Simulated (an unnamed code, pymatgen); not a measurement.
# Simulating diffraction from TiMnAg₂S₄

Aim: the powder lines of TiMnAg2S4, from the structure by a short script. A made-up structure: cell and coordinates come from a PBEsol relaxation of a made-up starting structure.

Library: pymatgen 2026.9.24; kinematic powder X-ray diffraction, neutral independent atoms without anomalous dispersion, Lorentz-polarisation factor of an unpolarised beam without monochromator.

## Run 1: Co Kα (mean) X-rays, λ = 1.79026 Å

Contents of run.py:

```python
from pymatgen.analysis.diffraction.xrd import XRDCalculator
from pymatgen.core import Lattice, Structure

s = Structure.from_spacegroup(
    "I-42m", Lattice.tetragonal(5.49991, 11.23243),
    ["Ag", "Mn", "Ti", "S"],
    [[0, 0.5, 0.25],
     [0, 0, 0],
     [0.5, 0.5, 0],
     [0.75552, 0.75552, 0.38786]], tol=1e-3)
print(s.composition.formula, "|", len(s), "sites | density %.3f g/cm^3" % s.density)
calc = XRDCalculator(wavelength="CoKa", debye_waller_factors={"Ag": 1.03, "Mn": 1.5, "Ti": 1.91, "S": 1.57})
pat = calc.get_pattern(s, two_theta_range=(10, 60))
from math import pi
print("  2theta        Q        d        I  hkl")
for tt, d, i, hkls in zip(pat.x, pat.d_hkls, pat.y, pat.hkls):
    if i >= 1:
        print(f"{tt:8.3f} {2 * pi / d:8.4f} {d:8.4f} {i:8.2f}  " + " ".join("(" + " ".join(map(str, h["hkl"])) + ")x%d" % h["multiplicity"] for h in hkls))
```

```console
$ python run.py
```

```text
Ti2 Mn2 Ag4 S8 | 16 sites | density 4.367 g/cm^3
  2theta        Q        d        I  hkl
  18.342   1.1188   5.6162     7.21  (0 0 2)x2
  26.614   1.6156   3.8890     9.69  (1 1 0)x4
  32.516   1.9652   3.1973   100.00  (1 1 2)x8
  37.177   2.2375   2.8081     5.63  (0 0 4)x2
  37.993   2.2848   2.7500     9.95  (2 0 0)x4
  42.499   2.5440   2.4698     7.81  (2 0 2)x8
  46.305   2.7598   2.2766     4.96  (1 1 4)x8
  54.206   3.1980   1.9647    33.03  (2 0 4)x8
  54.818   3.2312   1.9445    16.33  (2 2 0)x4
  57.129   3.3563   1.8721     1.23  (0 0 6)x2
  58.307   3.4194   1.8375     1.60  (2 2 2)x8
```

Run time: 1.8 s on 4 threads of AMD EPYC 9R14 (Zen 4) (shared host), peak memory 0.18 GiB.

11 lines are printed; the strongest is 112 at 32.52° (d = 3.197 Å).

## Run 2: Co Kα (mean) X-rays, λ = 1.79026 Å

Contents of sample.cif:

```cif
data_sample
_cell_length_a 5.49991
_cell_length_b 5.49998
_cell_length_c 11.23257
_cell_angle_alpha 89.4270
_cell_angle_beta 90.0000
_cell_angle_gamma 90.0000
_space_group_name_H-M_alt 'P 1'
_space_group_IT_number 1
loop_
_space_group_symop_operation_xyz
  'x,y,z'
loop_
_atom_site_label
_atom_site_type_symbol
_atom_site_fract_x
_atom_site_fract_y
_atom_site_fract_z
_atom_site_occupancy
  Ag1 Ag 0.000000 0.500000 0.250000 1
  Ag2 Ag 0.500000 0.000000 0.250000 1
  Ag3 Ag 0.500000 0.000000 0.750000 1
  Ag4 Ag 0.000000 0.500000 0.750000 1
  Mn1 Mn 0.000000 0.000000 0.000000 1
  Mn2 Mn 0.500000 0.500000 0.500000 1
  Ti1 Ti 0.500000 0.500000 0.000000 1
  Ti2 Ti 0.000000 0.000000 0.500000 1
  S1 S 0.75552 0.75552 0.38786 1
  S2 S 0.24448 0.24448 0.38786 1
  S3 S 0.74448 0.25552 0.11214 1
  S4 S 0.25552 0.74448 0.11214 1
  S5 S 0.25552 0.25552 0.88786 1
  S6 S 0.74448 0.74448 0.88786 1
  S7 S 0.24448 0.75552 0.61214 1
  S8 S 0.75552 0.24448 0.61214 1
```

Changes to run.py:

```diff
@@ -2 +2 @@
-from pymatgen.core import Lattice, Structure
+from pymatgen.core import Structure
@@ -4,7 +4 @@
-s = Structure.from_spacegroup(
-    "I-42m", Lattice.tetragonal(5.49991, 11.23243),
-    ["Ag", "Mn", "Ti", "S"],
-    [[0, 0.5, 0.25],
-     [0, 0, 0],
-     [0.5, 0.5, 0],
-     [0.75552, 0.75552, 0.38786]], tol=1e-3)
+s = Structure.from_file("sample.cif")
```

```console
$ python run.py
```

```text
Ti2 Mn2 Ag4 S8 | 16 sites | density 4.367 g/cm^3
  2theta        Q        d        I  hkl
  18.343   1.1188   5.6160    14.29  (0 0 2)x2
  26.614   1.6157   3.8890    19.20  (1 1 0)x4
  32.406   1.9587   3.2078   100.00  (1 1 2)x4
  32.628   1.9717   3.1867    98.11  (1 1 -2)x4
  37.178   2.2376   2.8080    11.16  (0 0 4)x2
  37.993   2.2848   2.7500     9.86  (2 0 0)x2
  37.994   2.2849   2.7499     9.86  (0 2 0)x2
  42.325   2.5341   2.4795     3.92  (0 2 2)x2
  42.500   2.5440   2.4698     7.74  (2 0 2)x4
  42.677   2.5542   2.4600     3.82  (0 2 -2)x2
  46.142   2.7506   2.2843     4.96  (1 1 4)x4
  46.471   2.7692   2.2690     4.86  (1 1 -4)x4
  53.915   3.1820   1.9746    16.66  (0 2 4)x2
  54.208   3.1980   1.9647    32.71  (2 0 4)x4
  54.501   3.2140   1.9549    16.05  (0 2 -4)x2
  54.819   3.2313   1.9445    32.34  (2 2 0)x4
  57.132   3.3564   1.8720     2.44  (0 0 6)x2
  58.168   3.4120   1.8415     1.60  (2 2 2)x4
  58.448   3.4270   1.8335     1.58  (2 2 -2)x4
```

Run time: 1.8 s on 4 threads of AMD EPYC 9R14 (Zen 4), with other jobs on the host, peak memory 0.18 GiB.

19 lines are printed; the strongest is 112 at 32.41° (d = 3.208 Å), with strain component yz (engineering shear), fractional coordinates held, strain = 0.01.

## Run 3: Co Kα (mean) X-rays, λ = 1.79026 Å

Changes to sample.cif:

```diff
@@ -3,3 +3,3 @@
-_cell_length_b 5.49998
-_cell_length_c 11.23257
-_cell_angle_alpha 89.4270
+_cell_length_b 5.50053
+_cell_length_c 11.23369
+_cell_angle_alpha 88.2813
```

```console
$ python run.py
```

```text
Ti2 Mn2 Ag4 S8 | 16 sites | density 4.368 g/cm^3
  2theta        Q        d        I  hkl
  18.348   1.1191   5.6143    14.02  (0 0 2)x2
  26.619   1.6159   3.8884    18.83  (1 1 0)x4
  32.190   1.9460   3.2288   100.00  (1 1 2)x4
  32.854   1.9850   3.1653    94.44  (1 1 -2)x4
  37.190   2.2383   2.8072    10.94  (0 0 4)x2
  37.993   2.2848   2.7500     9.68  (2 0 0)x2
  38.006   2.2856   2.7490     9.67  (0 2 0)x2
  41.984   2.5146   2.4987     3.94  (0 2 2)x2
  42.502   2.5442   2.4696     7.60  (2 0 2)x4
  43.040   2.5749   2.4402     3.66  (0 2 -2)x2
  45.823   2.7327   2.2993     4.97  (1 1 4)x4
  46.810   2.7883   2.2534     4.67  (1 1 -4)x4
  53.342   3.1507   1.9942    16.97  (0 2 4)x2
  54.216   3.1985   1.9644    32.09  (2 0 4)x4
  54.828   3.2318   1.9442    31.72  (2 2 0)x4
  55.101   3.2466   1.9353    15.17  (0 2 -4)x2
  57.150   3.3574   1.8714     2.39  (0 0 6)x2
  57.898   3.3976   1.8493     1.59  (2 2 2)x4
  58.737   3.4424   1.8252     1.52  (2 2 -2)x4
```

It took 1.7 s on 4 threads of AMD EPYC 9R14 (Zen 4), with other jobs on the host, peak memory 0.18 GiB.

19 lines are printed; the strongest is 112 at 32.19° (d = 3.229 Å), with strain component yz (engineering shear), fractional coordinates held, strain = 0.03.

## Run 4: Co Kα (mean) X-rays, λ = 1.79026 Å

Changes to run.py:

```diff
@@ -2 +2 @@
-from pymatgen.core import Structure
+from pymatgen.core import Lattice, Structure
@@ -4 +4,7 @@
-s = Structure.from_file("sample.cif")
+s = Structure.from_spacegroup(
+    "I-42m", Lattice.tetragonal(5.52741, 11.28859),
+    ["Ag", "Mn", "Ti", "S"],
+    [[0, 0.5, 0.25],
+     [0, 0, 0],
+     [0.5, 0.5, 0],
+     [0.75552, 0.75552, 0.38786]], tol=1e-3)
```

```console
$ python run.py
```

```text
Ti2 Mn2 Ag4 S8 | 16 sites | density 4.302 g/cm^3
  2theta        Q        d        I  hkl
  18.250   1.1132   5.6443     7.19  (0 0 2)x2
  26.479   1.6076   3.9085     9.67  (1 1 0)x4
  32.350   1.9554   3.2133   100.00  (1 1 2)x8
  36.985   2.2264   2.8221     5.63  (0 0 4)x2
  37.796   2.2735   2.7637     9.95  (2 0 0)x4
  42.278   2.5314   2.4821     7.82  (2 0 2)x8
  46.061   2.7461   2.2880     4.97  (1 1 4)x8
  53.915   3.1820   1.9746    33.17  (2 0 4)x8
  54.522   3.2152   1.9542    16.40  (2 2 0)x4
  56.819   3.3396   1.8814     1.24  (0 0 6)x2
  57.989   3.4024   1.8467     1.61  (2 2 2)x8
```

Run time: 1.8 s on 4 threads of AMD EPYC 9R14 (Zen 4), with other jobs on the host, peak memory 0.18 GiB.

11 lines are printed; the strongest is 112 at 32.35° (d = 3.213 Å), with all axes scaled by 1.005.

## Run 5: Co Kα (mean) X-rays, λ = 1.79026 Å

Changes to run.py:

```diff
@@ -5 +5 @@
-    "I-42m", Lattice.tetragonal(5.52741, 11.28859),
+    "I-42m", Lattice.tetragonal(5.44491, 11.1201),
```

```console
$ python run.py
```

```text
Ti2 Mn2 Ag4 S8 | 16 sites | density 4.501 g/cm^3
  2theta        Q        d        I  hkl
  18.529   1.1301   5.5601     7.27  (0 0 2)x2
  26.888   1.6319   3.8501     9.73  (1 1 0)x4
  32.854   1.9850   3.1653   100.00  (1 1 2)x8
  37.566   2.2601   2.7800     5.64  (0 0 4)x2
  38.391   2.3079   2.7225     9.96  (2 0 0)x4
  42.950   2.5697   2.4451     7.80  (2 0 2)x8
  46.800   2.7877   2.2539     4.94  (1 1 4)x8
  54.800   3.2303   1.9451    32.74  (2 0 4)x8
  55.419   3.2639   1.9251    16.18  (2 2 0)x4
  57.760   3.3902   1.8534     1.22  (0 0 6)x2
  58.953   3.4540   1.8191     1.59  (2 2 2)x8
```

Run time: 1.8 s on 4 threads of AMD EPYC 9R14 (Zen 4), on a shared host, peak memory 0.18 GiB.

11 lines are printed; the strongest is 112 at 32.85° (d = 3.165 Å), with all axes scaled by 0.99.

**Reading.** The cell of run 1 is tetragonal, I-42m. All indices obey h+k+l=2n, so the lattice is body-centred (I). The space group sets no further condition on zones or rows. Absences alone leave I4, I-4, I4/m, I422, I4mm, I-4m2, I-42m and I4/mmm; intensities must choose among them. The listed lines don't settle it: they also obey conditions that the true group lacks (for one, 0kl: l=2n), since the lines that break them are weak, overlapped or out of range. Groups such as I4cm, I-4c2 and I4/mcm, each with conditions of its own, can't be excluded from this list. The lines of run 1 alone also index on a smaller cell.

[Logs are printed without paths, hosts, clocks, repeated set-up lines and the standing remarks that a program may print on its own settings, such as how far it seeks lower states.]

[A formula made up here can match a known compound.]
